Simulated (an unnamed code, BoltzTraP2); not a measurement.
**Band extrema and thermoelectric coefficients of TlCuI2 (invented, started as CuAu-ordered zincblende)**

How do electrons and holes move in TlCuI2 (invented, started as CuAu-ordered zincblende)? Find the band edges, their curvature and the transport coefficients against doping.

Method: DFT PBE, scalar-relativistic, plane waves, PAW, in the unnamed code.

## Step 1: The starting structure

The structure is tetragonal, space group P-4m2 (No. 115). The conventional cell has a = 4.581 Å, b = 4.581 Å, c = 6.478 Å, α = 90.00°, β = 90.00°, γ = 90.00°. Nearest to Cu lie 4 I at 2.81 Å. Nearest to Tl lie 4 I at 2.81 Å. Nearest to I lie 2 Cu at 2.81 Å and 2 Tl at 2.81 Å. Farther neighbours and most contacts between anions are not listed.

## Step 2: A first look on a coarse mesh

A cheap first run: it tells metal from semiconductor and sets the mesh and the occupations of what follows.

The input, input.yaml:

```yaml
crystal:
  lattice:
    - [4.58055, 0.0, 0.0]
    - [0.0, 4.58055, 0.0]
    - [0.0, 0.0, 6.47787]
  atoms:
    - { symbol: Cu, position: [0.0, 0.0, 0.0] }
    - { symbol: Tl, position: [0.5, 0.5, 0.5] }
    - { symbol: I, position: [0.0, 0.5, 0.25] }
    - { symbol: I, position: [0.5, 0.0, 0.75] }
kpoints:
  mp_grid: { grid: [4, 4, 4] }
hamiltonian:
  xc: pbe
scf:
  occupations: { method: gaussian, width: 0.1 }
output:
  forces: true
  stress: true
  eigenvalues: true
```

Command:

```
> dft run input.yaml --threads 2 --pin off --max-ram 5120MiB --backend cpu --events-out ev --progress --plain --runs-dir out
```

Numbers of over 12 decimals in the logs are rounded to 6 here.

The program printed:

```text
Engine: dft, aarch64-unknown-linux-gnu
Pseudopotentials: kind: paw
Pseudopotential: Cu, paw, valence charge 19, recommended cutoff 420 eV (normal), Cu.paw
Pseudopotential: Tl, paw, valence charge 13, recommended cutoff 420 eV (normal), Tl.paw
Pseudopotential: I, paw, valence charge 17, recommended cutoff 420 eV (normal), I.paw
Functional definition: PBE
  parameter kappa = 0.804
  parameter beta = 0.066725
  exchange = pbe_x(kappa = kappa, mu = beta*pi^2/3)
  correlation = pbe_c(beta = beta)
Crystal: 4 atoms, lattice volume = 135.915 Å³
Basis set: ecut = 420 eV, 2701 PW (Γ), exchange–correlation on 64×64×90 points (8 copies of the dense FFT grid, shifted against one another)
Bands: 40, of which v1, the nominal top of the filled ones, is band 33 counted from 1 (32 counted from 0)
Symmetry: 8 space group operations
Space group: P-4m2 (ITA 115), of the structure as read, at distance tolerance 5.1e-5 Å
k-points: 18 of 64 (time reversal used)
Non-local potential: Cu, projectors of the file, l = 0: 3, l = 1: 2, l = 2: 3, l = 3: 1
Non-local potential: Tl, projectors of the file, l = 0: 2, l = 1: 2, l = 2: 2, l = 3: 1
Non-local potential: I, projectors of the file, l = 0: 2, l = 1: 2, l = 2: 2, l = 3: 2
PAW form: soft (Blöchl's): semilocal exchange-correlation on the pseudo side does not see the compensation charge
PAW one-centre angular grid: Cu, 590 points (default); XC on 64 Gauss nodes
PAW one-centre angular grid: Tl, 590 points (default); XC on 64 Gauss nodes
PAW one-centre angular grid: I, 590 points (default); XC on 64 Gauss nodes
Initial density: superposition of atomic densities (neutral atoms: chi_scale 0, normalization atom), corrected by the library's trained network
Initial wavefunctions: pseudopotential atomic-orbital guess
Functional: x = pbe(κ = 0.804, μ = 0.219515), c = pbe(β = 0.066725)
SCF iter   1: F=—  HF=-33094.003484 eV  |F-HF|=—  |Δ(HF+E_count)|=         —  Δρ=3.87e-3  dr2=2.89e-2  ethr=1.77e-3  ⟨swp⟩=8.8  Hψ=3241  notcnv=0
preconditioner: auto → Resta (q_TF=auto, 2.419 Å⁻¹)  ε∞=4.6  [insulator: Δε(μ)=0.178 eV  Ē_g=10.291 eV  σ=0.100 eV  W_gap=0.78  n_scr=36 (ndim 8)  ℏωp=19.6 eV  f_vac=0.192  D(μ)=0.22/eV (n_scr^D=0)  ε∞_Penn≈4.6]
SCF iter   2: F=—  HF=-33093.999417 eV  |F-HF|=—  |Δ(HF+E_count)|=   4.07e-3  Δρ=2.33e-3  dr2=8.48e-3  ethr=4.38e-5  ⟨swp⟩=2.0  Hψ=1176  notcnv=0  defer=1
SCF iter   3: F=—  HF=-33093.998264 eV  |F-HF|=—  |Δ(HF+E_count)|=   1.15e-3  Δρ=2.37e-3  dr2=5.84e-3  ethr=1.28e-5  ⟨swp⟩=2.0  Hψ=1279  notcnv=0
automatic band count: iteration 3 solves 39 bands in place of 40: the levels show a gap, and the empty bands left out lie too high to hold charge; the band table lists the bands solved (type scf.n_extra_bands for more)
SCF iter   4: F=—  HF=-33093.996892 eV  |F-HF|=—  |Δ(HF+E_count)|=   1.37e-3  Δρ=3.03e-4  dr2=2.34e-4  ethr=8.85e-6  ⟨swp⟩=2.0  Hψ=839  notcnv=0
SCF iter   5: F=—  HF=-33093.996944 eV  |F-HF|=—  |Δ(HF+E_count)|=   5.19e-5  Δρ=1.52e-4  dr2=4.39e-5  ethr=3.54e-7  ⟨swp⟩=2.1  Hψ=1049  notcnv=0
SCF iter   6: F=—  HF=-33093.996972 eV  |F-HF|=—  |Δ(HF+E_count)|=   2.72e-5  Δρ=4.53e-5  dr2=7.11e-6  ethr=6.65e-8  ⟨swp⟩=2.0  Hψ=878  notcnv=0
SCF iter   7: F=—  HF=-33093.996980 eV  |F-HF|=—  |Δ(HF+E_count)|=   8.54e-6  Δρ=2.61e-5  dr2=7.75e-7  ethr=1.08e-8  ⟨swp⟩=2.0  Hψ=1029  notcnv=0
SCF iter   8: F=-33093.996981 eV  HF=-33093.996981 eV  |F-HF|=1.30e-8  |Δ(HF+E_count)|=   7.79e-7  Δρ=7.50e-6  dr2=6.29e-8  ethr=1.52e-10  ⟨swp⟩=8.7  Hψ=3535  notcnv=0
SCF 1 converged in 8 iterations: F = -33093.996981 eV  dr2 = 6.29e-8
  greatest PAW one-centre occupation: 1.000 electrons in one spin orbital (limit 2), on the Cu atom at site 0 (counted from 0), in its partial waves of l = 0
SCF converged after 8 iterations
Free energy (F): -33093.996981 eV
Harris-Foulkes:  -33093.996981 eV  (|F-HF|=1.30e-8)
Internal energy: -33093.995652 eV  (E = F + TS)
E sigma→0 (E₀):  -33093.996316 eV
Entropy (-TS):   -0.001329 eV (-0.332 meV/atom)
Fermi energy:    8.251683 eV
--- Per-component energies (eV) ---
  E_band       = -1301.365480
  E_kinetic    = 1017.927371
  E_local      = -11308.430565  (includes V_loc(G=0)·N_el)
  E_nonlocal   = 544.361369
  E_hartree    = 5271.662921
  E_xc         = -577.581102
  E_vxc        = -515.934967  (∫ρ·V_xc dr)
  E_paw        = -21472.617751  (= ΣΔE_a)
  E_vpaw       = -1582.587092  (= ΣTr[D̂ρ^β])
  E_aug_tail   = 0.000208  (compensation charges beyond the density's cutoff)
  E_ewald      = -6569.318103
  E_smearing   = -0.001329  (= −TS)
  E_closure    = -0.000000  (closes the sum)
  Σ components = -33093.996981   (vs F -33093.996981, Δ=0.00e0)
--- Forces (eV/Å), atoms counted from 1 ---
  atom   1  Cu    -0.00000000     0.00000000     0.00000000
  atom   2  Tl     0.00000000     0.00000000     0.00000000
  atom   3  I      0.00000000     0.00000000    -3.49796736
  atom   4  I     -0.00000000     0.00000000     3.49796736
  max |Σ_I F_I| component: 2.08e-17 eV/Å
--- Stress (GPa, compression-positive) ---
        9.754116       0.000000      -0.000000
        0.000000       9.754116       0.000000
        0.000000       0.000000       9.732849
  P = ⅓ Tr σ = 9.7470 GPa (97.470 kbar)
--- Band table (eV; the first three rows and the last of 18) ---
  k-point 0: bands = [... 29 lower, 5.7987, 6.2925, 6.3530, 6.3530, 8.7538, 8.9388, 10.8372, 10.8372, ... 2 higher]
  k-point 1: bands = [... 29 lower, 5.6694, 6.2164, 6.2164, 6.7851, 8.9382, 9.0379, 10.5461, 11.2534, ... 2 higher]
  k-point 2: bands = [... 29 lower, 5.6018, 6.0850, 6.0850, 7.1703, 9.0390, 9.4081, 10.0329, 11.9340, ... 2 higher]
  k-point 17: bands = [... 29 lower, 5.6056, 5.7133, 5.7348, 8.1887, 10.3496, 10.7140, 10.7140, 11.8891, ... 2 higher]
```

Run time: 3.7 s. Hardware: 2 threads of Arm Neoverse V2, shared host; peak memory 0.39 GiB.

A gap read on the k-mesh alone can miss the band edges.

Numbers from this step:

```yaml
free_energy: -33093.9970 eV
energy_at_zero_smearing: -33093.9963 eV
smearing_term_ts: 0.001329 eV
pressure: 9.747 GPa
energy_per_atom: -8273.4991 eV
volume_per_atom: 33.98 Å³
vbm_k: -0.5, -0.5, -0.5
cbm_k: 0, -0.5, -0.5
gap_on_the_ground_state_mesh: 0.1564 eV
direct_gap_on_the_ground_state_mesh: 1.450 eV
```

Force by atom:

| atom | x (eV/Å) | y (eV/Å) | z (eV/Å) | size |
| --- | --- | --- | --- | --- |
| Cu1 | 0.00 | 0.00 | 0.00 | 0.00 |
| Tl2 | 0.00 | 0.00 | 0.00 | 0.00 |
| I3 | 0.00 | 0.00 | -3.50 | 3.50 |
| I4 | 0.00 | 0.00 | 3.50 | 3.50 |

The cell starts compressed (9.7 GPa), and the mesh shows a gap of 0.16 eV.

## Step 3: Rough relaxation

The start is far from rest, so a rough relaxation on the coarse mesh comes first.

input.yaml, as its differences from that of step 2:

```diff
@@ -20 +20,6 @@
   eigenvalues: true
+relax:
+  adjacent_minimum: "off"
+  f_tol: 0.05
+  max_steps: 80
+  cell: { stress_tol: 0.5 }
```

The program printed:

```text
[...]
Crystal: 4 atoms, lattice volume = 135.915 Å³
Basis set: ecut = 420 eV, 2701 PW (Γ), exchange–correlation on 64×64×90 points (8 copies of the dense FFT grid, shifted against one another)
Bands: 40, of which v1, the nominal top of the filled ones, is band 33 counted from 1 (32 counted from 0)
Symmetry: 8 space group operations
[...]
k-points: 18 of 64 (time reversal used)
[...]
SCF iter   1: F=—  HF=-33094.003484 eV  |F-HF|=—  |Δ(HF+E_count)|=         —  Δρ=3.87e-3  dr2=2.89e-2  ethr=1.77e-3  ⟨swp⟩=8.8  Hψ=3241  notcnv=0
[...]
SCF iter   8: F=-33093.996981 eV  HF=-33093.996981 eV  |F-HF|=1.01e-8  |Δ(HF+E_count)|=   7.76e-7  Δρ=7.34e-6  dr2=6.08e-8  ethr=1.52e-10  ⟨swp⟩=10.0  Hψ=3687  notcnv=0
SCF 1 converged in 8 iterations: F = -33093.996981 eV  dr2 = 6.08e-8
[...]
relax step   1: F+E_penalty+E_count = -33093.99698089 eV  Δ(F+E_penalty+E_count) = +0.000e0 eV  max|allowed force component| = 3.498e0 eV/Å  Δτ_max = 0.0000 Å  P = +9.747 GPa  Ω = 135.915 Å³  (8 SCF iters, dr2 threshold 1.00e-7 eV, accepted)
Crystal: 4 atoms, lattice volume = 143.391 Å³
Basis set: ecut = 420 eV, 2799 PW (Γ), exchange–correlation on 64×64×90 points (8 copies of the dense FFT grid, shifted against one another)
[...]
iter 1 solved again at ethr=2.84e-4 eV; its pass at ethr=3.10e-3 eV (dr2=1.87e-1 eV) is discarded
[...]
SCF iter   8: F=-33095.407068 eV  HF=-33095.407067 eV  |F-HF|=2.34e-7  |Δ(HF+E_count)|=   1.97e-6  Δρ=1.48e-5  dr2=2.37e-7  ethr=6.06e-10  ⟨swp⟩=11.1  Hψ=3514  notcnv=0
SCF 2 converged in 8 iterations: F = -33095.407068 eV  dr2 = 2.37e-7
relax step   2: F+E_penalty+E_count = -33095.40706773 eV  Δ(F+E_penalty+E_count) = -1.410e0 eV  max|allowed force component| = 1.994e0 eV/Å  Δτ_max = 0.1950 Å  P = +5.129 GPa  Ω = 143.391 Å³  energy of the carried Pulay correction = -1.654e-3 eV  (8 SCF iters, dr2 threshold 4.00e-7 eV, accepted)
Crystal: 4 atoms, lattice volume = 149.615 Å³
Basis set: ecut = 420 eV, 2903 PW (Γ), exchange–correlation on 64×64×90 points (8 copies of the dense FFT grid, shifted against one another)
[...]
SCF iter   8: F=-33096.138513 eV  HF=-33096.138513 eV  |F-HF|=4.52e-7  |Δ(HF+E_count)|=   3.55e-6  Δρ=1.66e-5  dr2=3.91e-7  ethr=6.06e-10  ⟨swp⟩=9.4  Hψ=3969  notcnv=0
SCF 3 converged in 8 iterations: F = -33096.138513 eV  dr2 = 3.91e-7
relax step   3: F+E_penalty+E_count = -33096.13851342 eV  Δ(F+E_penalty+E_count) = -7.314e-1 eV  max|allowed force component| = 6.966e-1 eV/Å  Δτ_max = 0.1989 Å  P = +2.680 GPa  Ω = 149.615 Å³  energy of the carried Pulay correction = -2.965e-3 eV  (8 SCF iters, dr2 threshold 4.00e-7 eV, accepted)
[...]
relax step   4: F+E_penalty+E_count = -33096.35417592 eV  Δ(F+E_penalty+E_count) = -2.157e-1 eV  max|allowed force component| = 1.027e-1 eV/Å  Δτ_max = 0.0948 Å  P = +1.004 GPa  Ω = 158.287 Å³  energy of the carried Pulay correction = -4.700e-3 eV  (8 SCF iters, dr2 threshold 4.00e-7 eV, accepted)
[...]
relax step   5: F+E_penalty+E_count = -33096.38873295 eV  Δ(F+E_penalty+E_count) = -3.456e-2 eV  max|allowed force component| = 3.020e-2 eV/Å  Δτ_max = 0.0118 Å  P = -0.143 GPa  Ω = 165.489 Å³  energy of the carried Pulay correction = -6.065e-3 eV  (7 SCF iters, dr2 threshold 4.00e-7 eV, accepted)
[...]
relax step   6: F+E_penalty+E_count = -33096.40234997 eV  Δ(F+E_penalty+E_count) = -1.362e-2 eV  max|allowed force component| = 3.110e-2 eV/Å  Δτ_max = 0.0000 Å  P = +0.015 GPa  Ω = 165.489 Å³  stress off target by 5.53e-1 GPa  SCF on the basis re-selected at this cell (its energy is not comparable with the rows above)  (9 SCF iters)
[...]
relax step   7: F+E_penalty+E_count = -33096.41228522 eV  Δ(F+E_penalty+E_count) = -9.935e-3 eV  max|allowed force component| = 9.071e-2 eV/Å  Δτ_max = 0.0168 Å  P = -0.022 GPa  Ω = 165.721 Å³  energy of the carried Pulay correction = -1.916e-5 eV  (6 SCF iters, dr2 threshold 4.00e-7 eV, accepted)
[...]
relax step   8: F+E_penalty+E_count = -33096.42184078 eV  Δ(F+E_penalty+E_count) = -9.556e-3 eV  max|allowed force component| = 1.974e-2 eV/Å  Δτ_max = 0.0208 Å  P = -0.048 GPa  Ω = 165.070 Å³  energy of the carried Pulay correction = +1.035e-4 eV  (6 SCF iters, dr2 threshold 4.00e-7 eV, accepted)
[...]
relax step   9: F+E_penalty+E_count = -33096.43135524 eV  Δ(F+E_penalty+E_count) = -9.514e-3 eV  max|allowed force component| = 2.885e-2 eV/Å  Δτ_max = 0.0290 Å  P = -0.058 GPa  Ω = 162.702 Å³  energy of the carried Pulay correction = +5.440e-4 eV  (9 SCF iters, accepted)
Basis set: ecut = 420 eV, 3179 PW (Γ), exchange–correlation on 64×64×108 points (8 copies of the dense FFT grid, shifted against one another)
[...]
SCF iter   7: F=-33096.430712 eV  HF=-33096.430712 eV  |F-HF|=9.49e-9  |Δ(HF+E_count)|=   1.03e-6  Δρ=7.27e-7  dr2=1.37e-9  ethr=6.06e-12  ⟨swp⟩=5.3  Hψ=3460  notcnv=0
SCF 10 converged in 7 iterations: F = -33096.430712 eV  dr2 = 1.37e-9
relax step  10: F+E_penalty+E_count = -33096.43071242 eV  Δ(F+E_penalty+E_count) = +6.428e-4 eV  max|allowed force component| = 2.876e-2 eV/Å  Δτ_max = 0.0000 Å  P = -0.057 GPa  Ω = 162.702 Å³  stress off target by 1.29e-1 GPa  SCF on the basis re-selected at this cell (its energy is not comparable with the rows above)  (7 SCF iters)
basis re-selected at this cell: Δ(F+E_penalty+E_count) = +6.428e-4 eV, ΔP = +0.001 GPa vs the last step (what re-selecting the basis moved, of the pressure what is left beyond the Pulay correction that the steps carried, after the strain that the cell walked since its last selection, with what the two solves' SCF thresholds leave and, on support functions, any second-order correction that the steps lacked; it is no measure of the basis error at this ecutwfc). The dense FFT grid was sized anew with the basis: this SCF ran on 32×32×54 points, the steps before it on 32×32×50, so part of this shift can come from that change (see relax.cell in the input reference). [rest of the remark cut]
SCF converged after 7 iterations
Free energy (F): -33096.430712 eV
[...]
Internal energy: -33096.430712 eV  (E = F + TS)
E sigma→0 (E₀):  -33096.430712 eV
Fermi energy:    5.607533 eV
[...]
--- Forces (eV/Å), atoms counted from 1 ---
  atom   1  Cu     0.00000000    -0.00000000     0.00000000
  atom   2  Tl    -0.00000000     0.00000000     0.00000000
  atom   3  I      0.00000000    -0.00000000    -0.02876378
  atom   4  I     -0.00000000    -0.00000000     0.02876378
  max |Σ_I F_I| component: 8.15e-17 eV/Å
--- Stress (GPa, compression-positive) ---
       -0.020802      -0.000000      -0.000000
       -0.000000      -0.020802      -0.000000
       -0.000000      -0.000000      -0.129486
  P = ⅓ Tr σ = -0.0570 GPa (-0.570 kbar)
--- Band table (eV; the first three rows and the last of 18) ---
  k-point 0: bands = [... 29 lower, 3.9143, 4.6132, 4.8614, 4.8614, 7.6566, 7.9678, 8.4576, 8.4576, ... 3 higher]
  k-point 1: bands = [... 29 lower, 3.8753, 4.8089, 4.8089, 4.8456, 7.3006, 8.1233, 8.6218, 8.6218, ... 3 higher]
  k-point 2: bands = [... 29 lower, 3.8438, 4.7579, 4.7579, 5.1365, 6.9063, 8.3048, 8.5358, 8.8049, ... 3 higher]
  k-point 17: bands = [... 29 lower, 3.7828, 3.8372, 4.0548, 4.0586, 7.1004, 7.1004, 8.5905, 9.2994, ... 3 higher]
--- Relaxed structure (8 steps of the walk, 8 accepted, 2 SCFs on fresh bases) ---
  F+E_penalty+E_count = -33096.43071242 eV   max|allowed force component| = 2.876e-2 eV/Å   (the final SCF, on the basis selected at the relaxed cell)
  cell:  # Å, volume = 162.7024 Å³
    - [4.541507, 0, 0]
    - [0, 4.541507, 0.0]
    - [0, 0.0, 7.888492]
  atoms:
    - { symbol: Cu, position: [0, 0, 1.2050651899305839e-18] }
    - { symbol: Tl, position: [0.5, 0.5, 0.5] }
    - { symbol: I, position: [0, 0.5, 0.177828] }
    - { symbol: I, position: [0.5, 0, 0.822172] }
```

Wall time 47 s (2 threads); peak memory 0.44 GiB.

Relaxation path:

| step | energy less that of the first step (eV) | largest force component (eV/Å) | pressure (GPa) | volume (Å³) |
| --- | --- | --- | --- | --- |
| 1 | 0.0000 | 3.4980 | 9.75 | 135.92 |
| 2 | -1.4101 | 1.9940 | 5.13 | 143.39 |
| 3 | -2.1415 | 0.6966 | 2.68 | 149.62 |
| 4 | -2.3572 | 0.1027 | 1.00 | 158.29 |
| 5 | -2.3918 | 0.0302 | -0.14 | 165.49 |
| 6* | -2.4054 | 0.0311 | 0.02 | 165.49 |
| 7 | -2.4153 | 0.0907 | -0.02 | 165.72 |
| 8 | -2.4249 | 0.0197 | -0.05 | 165.07 |
| 9 | -2.4344 | 0.0288 | -0.06 | 162.70 |
| 10* | -2.4337 | 0.0288 | -0.06 | 162.70 |

Relaxation steps marked * repeat the geometry before them on a plane-wave basis chosen anew for their cell, so energy and pressure can jump there.

The run keeps the 8 symmetry operations that it works with, so distortions that break them were not tested.

| cell as run | before | after | change |
| --- | --- | --- | --- |
| a (Å) | 4.581 | 4.542 | -0.9 % |
| b (Å) | 4.581 | 4.542 | -0.9 % |
| c (Å) | 6.478 | 7.888 | +21.8 % |
| volume (Å³/atom) | 33.98 | 40.68 | +19.7 % |

The atoms that moved most (Å, as changes of fractional coordinates times the final cell):

| atom | dx | dy | dz | length |
| --- | --- | --- | --- | --- |
| I4 | 0.000 | 0.000 | 0.569 | 0.569 |
| I3 | 0.000 | 0.000 | -0.569 | 0.569 |

The relaxed structure:

```xyz
4
Lattice="4.5415 0.0000 0.0000 0.0000 4.5415 0.0000 0.0000 0.0000 7.8885" Properties=species:S:1:pos:R:3 pbc="T T T"
Cu    0.0000    0.0000    0.0000
Tl    2.2708    2.2708    3.9442
I     0.0000    2.2708    1.4028
I     2.2708    0.0000    6.4857
```

This step gave:

* free energy: -33096.4307 eV
* pressure: -0.05703 GPa
* energy per atom: -8274.1077 eV
* volume per atom: 40.68 Å³
* VBM k: 0, 0, -0.5
* gap on the ground-state mesh: 0.9491 eV
* direct gap on the ground-state mesh: 1.504 eV

The relaxation ends with a largest force component of 0.029 eV/Å and a pressure of -0.06 GPa.

(Part 1 of 4 ends here.)

[Launcher and loader lines and one remark on files are left out of these logs.]

[Logs are printed without paths, hosts, clocks, repeated set-up lines and the standing remarks that a program may print on its own settings, such as how far it seeks lower states.]

[Hosts, paths, dates, database ids (printed as entryN), source tags and the programs' standing remarks are cut or masked in the printed files.]
